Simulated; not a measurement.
Some values are withheld and marked by numbers in brackets.

```json
{"subject": "Lattice dynamics of (AlP)2(ZnSe)2 [001] superlattice, started as zinc blende", "lattice_ang": [[2.7668, 2.7668, 0.0], [-2.7858, 2.7858, -0.0], [0.0, -0.0, 11.111]], "atoms": [["Al", 1.0, 0.0, 0.0151], ["Al", 0.5, 0.5, 0.2565], ["P", 0.5, 0.0, 0.1302], ["P", 1.0, 0.5, 0.3725], ["Se", 0.5, 0.0, 0.6217], ["Se", 1.0, 0.5, 0.8808], ["Zn", 0.0, 1.0, 0.4814], ["Zn", 0.5, 0.5, 0.7418]], "method": "DFT PBEsol, scalar-relativistic, plane waves, PAW", "program": "unnamed code", "settings_of_one_run": "cutoff 420 eV, 8×8×2 k-mesh, fixed occupations", "cost": "4 runs, 14 min in all on 8 threads of Intel Xeon 6975P-C (Granite Rapids), shared host (the runs of this entry)", "notes": "The structure was built from a prototype and need not be the compound’s stable phase. The program’s warnings: field response mesh resolution. With the field response the log warns that the k mesh is coarse for the force constants too, so the frequencies may not be converged. The starting cell was built on a prototype and not taken from a measurement, so the phase need not exist. Averaged over orientations, the strongest Raman line at 532 nm and 300 K is at 433 cm⁻¹, among the modes without the field; their longitudinal partners can be Raman active too. The tensors are the static, non-resonant ones, while 532 nm light (2.33 eV) lies above the computed gap. These are harmonic frequencies at zero temperature: anharmonic shifts, linewidths and thermal expansion are left out.", "results": {"space_group_after_relaxation_within_0p01_a": "Pmm2", "volume_per_atom": "21.4 Å³", "gap_on_the_k_mesh": "1.21 eV", "highest_optical_mode_at_the_zone_centre_no_lo_to_term": "459 cm⁻¹", "top_of_the_zone_centre_spectrum_with_the_field": "[1]", "lowest_optical_zone_centre_mode": "55.6 cm⁻¹", "mean_high_frequency_dielectric_constant": "8.16", "mean_static_dielectric_constant": "10.9", "largest_born_charge_third_of_the_trace": "2.44 e", "imaginary_modes_at_gamma_the_only_wavevector_solved": "none"}}
```

Fill in the bracketed values.

[1] top of the zone-centre spectrum with the field ((AlP)2(ZnSe)2 [001] superlattice, started as zinc blende): 475 cm⁻¹. With the macroscopic field of the longitudinal modes the top of the zone-centre spectrum lies at 475 cm⁻¹, against 459 cm⁻¹ without it.

[Logs are printed without paths, hosts, clocks, repeated set-up lines and the standing remarks that a program may print on its own settings, such as how far it seeks lower states.]

[Hosts, paths, dates, database ids (printed as entryN), source tags and the programs' standing remarks are cut or masked in the printed files.]
